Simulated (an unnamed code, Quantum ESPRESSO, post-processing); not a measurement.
# Thickness dependence of 1T-TiS2, part 5 of 8

Wanted: polarisability and band edges of 1T-TiS2, layer by layer.

Quantum ESPRESSO 7.5; plane-wave DFT, PBE, GBRV ultrasoft pseudopotentials; geometry by the unnamed code with PAW datasets.

So far. Step 10 (Ground state, 2 layers: no field): By band count these two levels touch or overlap: there is no gap, and they are no band edges. Step 12 (Self-consistent run, 2 layers: field 0.1 V/Å): By band count these two levels touch or overlap: there is no gap, and they are no band edges.

### Step 13. Potential by pp.x, 2 layers

File n2.f1.pot.in:

```
&inputpp
  prefix = 'n2.f1'
  outdir = './out'
  filplot = 'n2.f1.pot.dat'
  plot_num = 11
/
```

The run is started by

```sh
OMP_NUM_THREADS=1 mpirun -n 4 pp.x -in n2.f1.pot.in > n2.f1.pot.out
```

This step gave:

| Item | Value |
| --- | --- |
| slope of the potential above | 0.1000 eV/Å |
| upper vacuum line continued to the top atoms, over the Fermi level | 5.742 eV |
| slope of the potential below | 0.09998 eV/Å |
| lower vacuum line continued to the bottom atoms, over the Fermi level | 5.923 eV |

The slope in the vacuum is 0.100 eV/Å for an applied 0.10 V/Å, as it should be.

### Step 14. Bands along a path, 2 layers: no field

File n2.f0.bands.in:

```
&control
  prefix = 'n2.f0.bands'
  outdir = './out'
  pseudo_dir = './pseudo'
  calculation = 'bands'
  tefield = .true.
  dipfield = .true.
/
&system
  ibrav = 0
  nat = 6
  ntyp = 2
  ecutwfc = 40
  ecutrho = 200
  occupations = 'smearing'
  smearing = 'fd'
  degauss = 0.004
  edir = 3
  emaxpos = 0.97
  eopreg = 0.04
  eamp = 0.0
  nbnd = 28
/
&electrons
  conv_thr = 1e-07
  mixing_beta = 0.4
  electron_maxstep = 120
  mixing_mode = 'local-TF'
/
ATOMIC_SPECIES
  S   32.0600  s_pbe_v1.4.uspp.F.UPF
  Ti  47.8670  ti_pbe_v1.4.uspp.F.UPF
CELL_PARAMETERS angstrom
  3.36321745641190 0.00000000000000 -0.00000000000000
  -1.68160872820595 2.91263175570399 -0.00000000000000
  -0.00000000000000 -0.00000000000000 26.52776578450000
ATOMIC_POSITIONS crystal
  S   0.666666666667 0.333333333333 0.340797354774
  Ti  0.000000000000 0.000000000000 0.394974104146
  S   0.333333333333 0.666666666667 0.448738739266
  S   0.666666666667 0.333333333333 0.551261224358
  Ti  0.000000000000 -0.000000000000 0.605025877799
  S   0.333333333333 0.666666666667 0.659202699658
K_POINTS crystal_b
4
  0.0000000000 0.0000000000 0.0000000000 12
  0.5000000000 0.0000000000 0.0000000000 12
  0.3333333333 0.3333333333 0.0000000000 12
  0.0000000000 0.0000000000 0.0000000000 1
```

The run is started by

```sh
cp -r out/n2.f0.save out/n2.f0.bands.save
cp out/n2.f0.xml out/n2.f0.bands.xml
OMP_NUM_THREADS=1 mpirun -n 4 pw.x -nk 4 -in n2.f0.bands.in > n2.f0.bands.out
```

The program printed:

```text
[banner, memory and clock lines left out]
Program PWSCF v.7.5 starts

          URL

     Presently no symmetry can be used with electric field

     Atomic positions and unit cell read from directory:
     ./out/n2.f0.bands.save/

     G-vector sticks info

     bravais-lattice index     =            0
     lattice parameter (alat)  =       6.3556  a.u.
     unit-cell volume          =    1753.6293 (a.u.)^3
     number of atoms/cell      =            6
     number of atomic types    =            2
     number of electrons       =        48.00
     number of Kohn-Sham states=           28
     kinetic-energy cutoff     =      40.0000  Ry
     charge density cutoff     =     200.0000  Ry
     Exchange-correlation=  SLA  PW   PBX  PBC
                           (   1   4   3   4   0   0   0)

     celldm(1)=   6.355560  celldm(2)=   0.000000  celldm(3)=   0.000000
     celldm(4)=   0.000000  celldm(5)=   0.000000  celldm(6)=   0.000000

     crystal axes: (cart. coord. in units of alat)
               a(1) = (   1.000000   0.000000  -0.000000 )
               a(2) = (  -0.500000   0.866025  -0.000000 )
               a(3) = (  -0.000000  -0.000000   7.887615 )

     reciprocal axes: (cart. coord. in units 2 pi/alat)
               b(1) = (  1.000000  0.577350  0.000000 )
               b(2) = (  0.000000  1.154701  0.000000 )
               b(3) = (  0.000000  0.000000  0.126781 )

     PseudoPot. # 1 for S  read from file:
     ./pseudo/s_pbe_v1.4.uspp.F.UPF
     Pseudo is Ultrasoft + core correction, Zval =  6.0
     Generated by new atomic code, or converted to UPF format
     Using radial grid of  907 points,  6 beta functions with:
                l(1) =   0
                l(2) =   0
                l(3) =   1
                l(4) =   1
                l(5) =   2
                l(6) =   2
     Q(r) pseudized with  8 coefficients,  rinner =    1.300   1.300   1.300
                                                       1.300   1.300

     PseudoPot. # 2 for Ti read from file:
     ./pseudo/ti_pbe_v1.4.uspp.F.UPF
     Pseudo is Ultrasoft + core correction, Zval = 12.0
     Generated by new atomic code, or converted to UPF format
     Using radial grid of  851 points,  6 beta functions with:
                l(1) =   0
                l(2) =   0
                l(3) =   1
                l(4) =   1
                l(5) =   2
                l(6) =   2
     Q(r) pseudized with  6 coefficients,  rinner =    1.000   1.000   1.000
                                                       1.000   1.000

     atomic species   valence    mass     pseudopotential
     S                 6.00    32.06000     S ( 1.00)
     Ti               12.00    47.86700     Ti( 1.00)

     No symmetry found

   Cartesian axes

     site n.     atom                  positions (alat units)
         1        S      tau(   1) = (   0.5000000   0.2886751   2.6880785  )
         2        Ti     tau(   2) = (   0.0000000   0.0000000   3.1154038  )
         3        S      tau(   3) = (  -0.0000000   0.5773503   3.5394786  )
         4        S      tau(   4) = (   0.5000000   0.2886751   4.3481365  )
         5        Ti     tau(   5) = (   0.0000000   0.0000000   4.7722114  )
         6        S      tau(   6) = (  -0.0000000   0.5773503   5.1995374  )

     number of k points=    37  Fermi-Dirac smearing, width (Ry)=  0.0040
                       cart. coord. in units 2pi/alat
        k(    1) = (   0.0000000   0.0000000   0.0000000), wk =   0.0540541
        k(    2) = (   0.0416667   0.0240563   0.0000000), wk =   0.0540541
        k(    3) = (   0.0833333   0.0481125   0.0000000), wk =   0.0540541
        k(    4) = (   0.1250000   0.0721688   0.0000000), wk =   0.0540541
        k(    5) = (   0.1666667   0.0962250   0.0000000), wk =   0.0540541
        k(    6) = (   0.2083333   0.1202813   0.0000000), wk =   0.0540541
        k(    7) = (   0.2500000   0.1443376   0.0000000), wk =   0.0540541
        k(    8) = (   0.2916667   0.1683938   0.0000000), wk =   0.0540541
        k(    9) = (   0.3333333   0.1924501   0.0000000), wk =   0.0540541
        k(   10) = (   0.3750000   0.2165064   0.0000000), wk =   0.0540541
        k(   11) = (   0.4166667   0.2405626   0.0000000), wk =   0.0540541
        k(   12) = (   0.4583333   0.2646189   0.0000000), wk =   0.0540541
        k(   13) = (   0.5000000   0.2886751   0.0000000), wk =   0.0540541
        k(   14) = (   0.4861111   0.3127314   0.0000000), wk =   0.0540541
        k(   15) = (   0.4722222   0.3367877   0.0000000), wk =   0.0540541
        k(   16) = (   0.4583333   0.3608439   0.0000000), wk =   0.0540541
        k(   17) = (   0.4444444   0.3849002   0.0000000), wk =   0.0540541
        k(   18) = (   0.4305556   0.4089564   0.0000000), wk =   0.0540541
        k(   19) = (   0.4166667   0.4330127   0.0000000), wk =   0.0540541
        k(   20) = (   0.4027778   0.4570690   0.0000000), wk =   0.0540541
        k(   21) = (   0.3888889   0.4811252   0.0000000), wk =   0.0540541
        k(   22) = (   0.3750000   0.5051815   0.0000000), wk =   0.0540541
        k(   23) = (   0.3611111   0.5292377   0.0000000), wk =   0.0540541
        k(   24) = (   0.3472222   0.5532940   0.0000000), wk =   0.0540541
        k(   25) = (   0.3333333   0.5773503   0.0000000), wk =   0.0540541
        k(   26) = (   0.3055556   0.5292377   0.0000000), wk =   0.0540541
        k(   27) = (   0.2777778   0.4811252   0.0000000), wk =   0.0540541
        k(   28) = (   0.2500000   0.4330127   0.0000000), wk =   0.0540541
        k(   29) = (   0.2222222   0.3849002   0.0000000), wk =   0.0540541
        k(   30) = (   0.1944444   0.3367877   0.0000000), wk =   0.0540541
        k(   31) = (   0.1666667   0.2886751   0.0000000), wk =   0.0540541
        k(   32) = (   0.1388889   0.2405626   0.0000000), wk =   0.0540541
        k(   33) = (   0.1111111   0.1924501   0.0000000), wk =   0.0540541
        k(   34) = (   0.0833333   0.1443376   0.0000000), wk =   0.0540541
        k(   35) = (   0.0555556   0.0962250   0.0000000), wk =   0.0540541
        k(   36) = (   0.0277778   0.0481125   0.0000000), wk =   0.0540541
        k(   37) = (   0.0000000   0.0000000   0.0000000), wk =   0.0540541

     Dense  grid:    83847 G-vectors     FFT dimensions: (  30,  30, 225)

     Smooth grid:    59895 G-vectors     FFT dimensions: (  25,  25, 216)

     Check: negative core charge=   -0.000001

     The potential is recalculated from file :
     ./out/n2.f0.bands.save/charge-density

     negative rho (up, down):  6.521E-03 0.000E+00

     Adding external electric field

     Computed dipole along edir(3) :
        Dipole               -0.0000 Ry au,         -0.0001 Debye
[...]
-12.0478 -11.9065 -11.7132 -11.6515  -5.2031  -5.1730  -4.2188  -3.7837
    -2.7665  -2.7439  -2.5912  -2.4612  -2.1053  -1.3804  -1.2332  -1.0305
     0.1793   0.3429   1.8426   1.8453

          k = 0.4861 0.3127 0.0000 (  7486 PWs)   bands (ev):

   -57.3410 -57.3408 -33.6881 -33.6879 -33.5737 -33.5735 -33.5635 -33.5633
   -12.0442 -11.9032 -11.7119 -11.6512  -5.1940  -5.1646  -4.2170  -3.7859
    -2.7656  -2.7413  -2.5976  -2.4732  -2.0931  -1.3876  -1.2910  -1.0887
     0.2216   0.3864   1.8442   1.8461

          k = 0.4722 0.3368 0.0000 (  7482 PWs)   bands (ev):

   -57.3409 -57.3407 -33.6870 -33.6868 -33.5759 -33.5757 -33.5633 -33.5631
   -12.0334 -11.8935 -11.7081 -11.6501  -5.1668  -5.1394  -4.2117  -3.7929
    -2.7634  -2.7344  -2.6155  -2.5026  -2.0637  -1.4567  -1.3981  -1.2412
     0.3286   0.4986   1.8487   1.8494

          k = 0.4583 0.3608 0.0000 (  7478 PWs)   bands (ev):

   -57.3408 -57.3406 -33.6852 -33.6850 -33.5794 -33.5792 -33.5630 -33.5628
   -12.0158 -11.8778 -11.7019 -11.6485  -5.1219  -5.0977  -4.2036  -3.8048
    -2.7622  -2.7286  -2.6398  -2.5370  -2.0303  -1.6689  -1.4476  -1.4363
     0.4664   0.6455   1.8543   1.8582

          k = 0.4444 0.3849 0.0000 (  7484 PWs)   bands (ev):

   -57.3406 -57.3404 -33.6826 -33.6824 -33.5842 -33.5840 -33.5627 -33.5625
   -11.9923 -11.8571 -11.6935 -11.6464  -5.0598  -5.0398  -4.1932  -3.8218
    -2.7659  -2.7402  -2.6568  -2.5687  -2.0041  -1.9088  -1.6741  -1.4875
     0.6135   0.8012   1.8643   1.8703

          k = 0.4306 0.4090 0.0000 (  7468 PWs)   bands (ev):

   -57.3404 -57.3402 -33.6794 -33.6792 -33.5900 -33.5898 -33.5623 -33.5621
   -11.9638 -11.8326 -11.6832 -11.6439  -4.9812  -4.9665  -4.1818  -3.8439
    -2.7882  -2.7830  -2.6600  -2.5963  -2.1385  -1.9958  -1.8870  -1.5557
     0.7599   0.9516   1.8796   1.8835

          k = 0.4167 0.4330 0.0000 (  7450 PWs)   bands (ev):

   -57.3402 -57.3400 -33.6756 -33.6754 -33.5968 -33.5966 -33.5618 -33.5616
   -11.9315 -11.8061 -11.6713 -11.6410  -4.8872  -4.8783  -4.1705  -3.8700
    -2.8849  -2.8357  -2.6691  -2.6178  -2.3105  -2.0799  -1.9815  -1.6399
     0.9016   1.0896   1.8942   1.8996

          k = 0.4028 0.4571 0.0000 (  7454 PWs)   bands (ev):

   -57.3399 -57.3397 -33.6711 -33.6709 -33.6042 -33.6040 -33.5614 -33.5612
   -11.8970 -11.7799 -11.6583 -11.6375  -4.7792  -4.7765  -4.1605  -3.8986
    -3.0492  -2.9553  -2.6921  -2.6213  -2.3875  -2.1797  -2.0074  -1.7362
     1.0375   1.2114   1.8986   1.9198

          k = 0.3889 0.4811 0.0000 (  7434 PWs)   bands (ev):

   -57.3397 -57.3395 -33.6662 -33.6660 -33.6120 -33.6118 -33.5609 -33.5607
   -11.8620 -11.7571 -11.6448 -11.6328  -4.6625  -4.6597  -4.1528  -3.9273
    -3.2612  -3.1348  -2.7126  -2.6016  -2.3989  -2.2195  -2.0457  -1.8390
     1.1667   1.3142   1.8947   1.9199

          k = 0.3750 0.5052 0.0000 (  7438 PWs)   bands (ev):

   -57.3395 -57.3393 -33.6607 -33.6605 -33.6200 -33.6198 -33.5605 -33.5603
   -11.8283 -11.7409 -11.6316 -11.6264  -4.5384  -4.5323  -4.1477  -3.9530
    -3.4836  -3.3377  -2.7220  -2.5626  -2.3875  -2.2270  -2.0933  -1.9402
     1.2870   1.3949   1.8765   1.8831

          k = 0.3611 0.5292 0.0000 (  7442 PWs)   bands (ev):

   -57.3394 -57.3392 -33.6549 -33.6547 -33.6279 -33.6277 -33.5602 -33.5600
   -11.7976 -11.7342 -11.6200 -11.6184  -4.4095  -4.4053  -4.1437  -3.9710
    -3.6929  -3.5340  -2.7220  -2.5081  -2.3739  -2.2364  -2.1329  -2.0299
     1.3930   1.4503   1.8249   1.8639

          k = 0.3472 0.5533 0.0000 (  7476 PWs)   bands (ev):

   -57.3392 -57.3390 -33.6488 -33.6486 -33.6354 -33.6352 -33.5600 -33.5598
   -11.7713 -11.7375 -11.6116 -11.6112  -4.2985  -4.2941  -4.1303  -3.9736
    -3.8715  -3.6965  -2.7178  -2.4413  -2.3690  -2.2786  -2.1392  -2.0964
     1.4706   1.4801   1.7925   1.8366

          k = 0.3333 0.5774 0.0000 (  7482 PWs)   bands (ev):

   -57.3392 -57.3390 -33.6426 -33.6424 -33.6421 -33.6419 -33.5599 -33.5597
   -11.7506 -11.7505 -11.6084 -11.6080  -4.2511  -4.2511  -4.0954  -3.9669
    -3.9666  -3.7715  -2.7155  -2.3797  -2.3797  -2.3238  -2.1282  -2.1280
     1.4886   1.4981   1.8033   1.8033

          k = 0.3056 0.5292 0.0000 (  7438 PWs)   bands (ev):

   -57.3394 -57.3392 -33.6534 -33.6532 -33.6290 -33.6288 -33.5603 -33.5601
   -11.8054 -11.7290 -11.6249 -11.6246  -4.3565  -4.3390  -4.1650  -4.0046
    -3.7166  -3.5581  -2.7207  -2.4736  -2.4549  -2.1594  -2.1188  -2.0780
     1.4417   1.4650   1.7355   1.9124

          k = 0.2778 0.4811 0.0000 (  7466 PWs)   bands (ev):

   -57.3400 -57.3398 -33.6595 -33.6593 -33.6154 -33.6152 -33.5615 -33.5613
   -11.9046 -11.7499 -11.6755 -11.6703  -4.4260  -4.4183  -4.1938  -3.9980
    -3.3873  -3.2208  -2.7021  -2.6003  -2.5406  -2.1656  -1.9281  -1.9160
     1.3639   1.3987   1.6825   1.9290

          k = 0.2500 0.4330 0.0000 (  7468 PWs)   bands (ev):

   -57.3410 -57.3408 -33.6598 -33.6596 -33.6022 -33.6020 -33.5636 -33.5634
   -12.0569 -11.8573 -11.7520 -11.7069  -4.3936  -4.3694  -4.1624  -3.9611
    -3.0667  -2.8836  -2.8404  -2.5835  -2.5281  -2.2682  -1.6942  -1.6685
     1.2882   1.2942   1.6350   1.8891

          k = 0.2222 0.3849 0.0000 (  7478 PWs)   bands (ev):

   -57.3425 -57.3423 -33.6538 -33.6536 -33.5897 -33.5895 -33.5665 -33.5663
   -12.2597 -12.0349 -11.8430 -11.7426  -4.3462  -4.1901  -3.9769  -3.8935
    -3.1064  -2.7795  -2.5944  -2.5136  -2.3987  -2.3164  -1.4510  -1.3866
     1.1592   1.2196   1.5816   1.8388

          k = 0.1944 0.3368 0.0000 (  7491 PWs)   bands (ev):

   -57.3444 -57.3442 -33.6420 -33.6418 -33.5786 -33.5784 -33.5699 -33.5697
   -12.4967 -12.2531 -11.9415 -11.7877  -4.3101  -3.9579  -3.7391  -3.6499
    -3.3559  -2.6946  -2.5422  -2.3440  -2.1443  -2.1217  -1.2213  -1.0931
     1.0498   1.1443   1.5343   1.7651

          k = 0.1667 0.2887 0.0000 (  7505 PWs)   bands (ev):

   -57.3465 -57.3463 -33.6257 -33.6255 -33.5757 -33.5755 -33.5669 -33.5667
   -12.7465 -12.4889 -12.0427 -11.8405  -4.2959  -3.8131  -3.6265  -3.4294
    -3.1322  -2.8408  -2.3629  -2.1810  -1.8337  -1.8165  -1.0442  -0.8067
     0.9833   1.0884   1.5086   1.6753

          k = 0.1389 0.2406 0.0000 (  7527 PWs)   bands (ev):

   -57.3487 -57.3485 -33.6063 -33.6061 -33.5799 -33.5797 -33.5586 -33.5584
   -12.9890 -12.7217 -12.1411 -11.8966  -4.3818  -3.7361  -3.6509  -3.2384
    -2.7352  -2.6832  -2.1804  -2.0351  -1.4775  -1.4491  -0.9594  -0.5604
     0.9591   1.0605   1.5020   1.5819

          k = 0.1111 0.1925 0.0000 (  7521 PWs)   bands (ev):

   -57.3509 -57.3507 -33.5862 -33.5860 -33.5843 -33.5841 -33.5515 -33.5513
   -13.2078 -12.9342 -12.2310 -11.9512  -4.5600  -3.7718  -3.5006  -3.1451
    -2.5067  -2.4761  -1.7558  -1.7395  -1.1139  -1.0462  -0.9690  -0.3974
     0.9603   1.0500   1.4664   1.4841

          k = 0.0833 0.1443 0.0000 (  7533 PWs)   bands (ev):

   -57.3528 -57.3526 -33.5883 -33.5881 -33.5674 -33.5672 -33.5460 -33.5458
   -13.3902 -13.1127 -12.3071 -11.9995  -4.7444  -3.8880  -3.2508  -2.9667
    -2.4584  -2.4440  -1.2228  -1.2038  -1.1089  -0.6716  -0.6342  -0.3433
     0.9669   1.0340   1.3397   1.3520

          k = 0.0556 0.0962 0.0000 (  7525 PWs)   bands (ev):

   -57.3543 -57.3541 -33.5914 -33.5912 -33.5522 -33.5520 -33.5421 -33.5419
   -13.5268 -13.2471 -12.3649 -12.0372  -4.8919  -4.0031  -2.9516  -2.7582
    -2.4830  -2.4557  -1.3976  -0.6467  -0.5273  -0.3932  -0.2856  -0.2128
     0.9567   0.9850   1.1276   1.1558

          k = 0.0278 0.0481 0.0000 (  7499 PWs)   bands (ev):

   -57.3552 -57.3550 -33.5934 -33.5932 -33.5423 -33.5422 -33.5397 -33.5395
   -13.6112 -13.3305 -12.4010 -12.0611  -4.9852  -4.0808  -2.6515  -2.5867
    -2.5080  -2.4774  -1.6615  -0.5034  -0.0642   0.0115   0.0742   0.1443
     0.8640   0.8754   0.8855   0.9125

          k = 0.0000 0.0000 0.0000 (  7481 PWs)   bands (ev):

   -57.3555 -57.3553 -33.5941 -33.5939 -33.5389 -33.5389 -33.5387 -33.5387
   -13.6397 -13.3587 -12.4133 -12.0693  -5.0170  -4.1079  -2.5181  -2.5181
    -2.4871  -2.4871  -1.8147  -0.5385   0.2380   0.2380   0.3524   0.3524
     0.7270   0.7270   0.7384   0.7384

     XML data file, pseudopotentials, collected wavefunctions

[key lines of the parts left out:]
Dipole field         -0.0000 Ry au,
```

Read from the output:

| Item | Value |
| --- | --- |
| dipole along the normal | -2.08e-5 e·Å |
| valence top, on the run's zero | 0.3524 eV |
| conduction bottom, on the run's zero | 0.1793 eV |

Band numbers count within the set of bands kept for display. The electronic bands at the labelled points (eV, zero at the Fermi level; # counts the bands kept):

| point | #9 | #10 | #11 | #12 | #13 | #14 | #15 | #16 |
| --- | --- | --- | --- | --- | --- | --- | --- | --- |
| Γ | 0.06 | 0.06 | 0.18 | 0.18 | 0.55 | 0.55 | 0.56 | 0.56 |
| halfway | -1.32 | -1.20 | -1.06 | -0.80 | 0.39 | 0.50 | 1.58 | 1.65 |
| M | -2.28 | -1.55 | -1.41 | -1.21 | 0.00 | 0.17 | 1.67 | 1.67 |
| halfway | -2.49 | -2.25 | -2.16 | -1.81 | 0.73 | 0.91 | 1.72 | 1.72 |
| K | -2.55 | -2.50 | -2.30 | -2.30 | 1.31 | 1.32 | 1.63 | 1.63 |
| halfway | -2.01 | -1.99 | -1.22 | -0.98 | 0.81 | 0.91 | 1.33 | 1.50 |
| Γ | 0.06 | 0.06 | 0.18 | 0.18 | 0.55 | 0.55 | 0.56 | 0.56 |

By band count these two levels touch or overlap: there is no gap, and they are no band edges.

### Step 15. Polarisability from the dipole between 0 and 0.1 V/A, 2 layers

Read from the output:

| Item | Value |
| --- | --- |
| polarisability a cell | 7.993 Å³ |
| sheet polarisability 4πα/A | 10.25 Å |

Table of change of the potential energy, second field less first by z:

| z (Å) | change of the potential energy, second field less first (eV) |
| --- | --- |
| 0.0 | -0.406 |
| 0.5 | -0.763 |
| 1.0 | -0.713 |
| 1.5 | -0.663 |
| 2.0 | -0.613 |
| 2.5 | -0.563 |
| 3.0 | -0.513 |
| 3.5 | -0.463 |
| 4.0 | -0.413 |
| 4.5 | -0.363 |
| 5.0 | -0.313 |
| 5.5 | -0.263 |
| 6.0 | -0.213 |
| 6.5 | -0.164 |
| 7.0 | -0.116 |
| 7.5 | -0.0724 |
| 8.0 | -0.0384 |
| 8.5 | -0.0199 |
| 9.0 | -0.0131 |
| 9.5 | -0.0107 |
| 10.0 | -0.0110 |
| 10.5 | -0.00985 |
| 11.0 | -0.00772 |
| 11.5 | -0.00675 |
| 12.0 | -0.00626 |
| 12.5 | -0.00530 |
| 13.0 | -0.00197 |
| 13.5 | 0.00290 |
| 14.0 | 0.00635 |
| 14.5 | 0.00741 |
| 15.0 | 0.00788 |
| 15.5 | 0.00874 |
| 16.0 | 0.0108 |
| 16.5 | 0.0121 |
| 17.0 | 0.0117 |
| 17.5 | 0.0140 |
| 18.0 | 0.0205 |
| 18.5 | 0.0383 |
| 19.0 | 0.0719 |
| 19.5 | 0.115 |
| 20.0 | 0.163 |
| 20.5 | 0.212 |
| 21.0 | 0.262 |
| 21.5 | 0.312 |
| 22.0 | 0.362 |
| 22.5 | 0.412 |
| 23.0 | 0.462 |
| 23.5 | 0.512 |
| 24.0 | 0.562 |
| 24.5 | 0.612 |
| 25.0 | 0.662 |
| 25.5 | 0.712 |
| 26.0 | 0.351 |

(Continued in part 6 of 8.)

[Logs are printed without paths, hosts, clocks, repeated set-up lines and the standing remarks that a program may print on its own settings, such as how far it seeks lower states.]

[Hosts, paths, dates, database ids (printed as entryN), source tags and the programs' standing remarks are cut or masked in the printed files.]

[Maps of the electrostatic potential energy from the unnamed code leave out the sawtooth potential of an applied field or a dipole correction, so their vacuum need not be flat; planar profiles and work functions include it.]
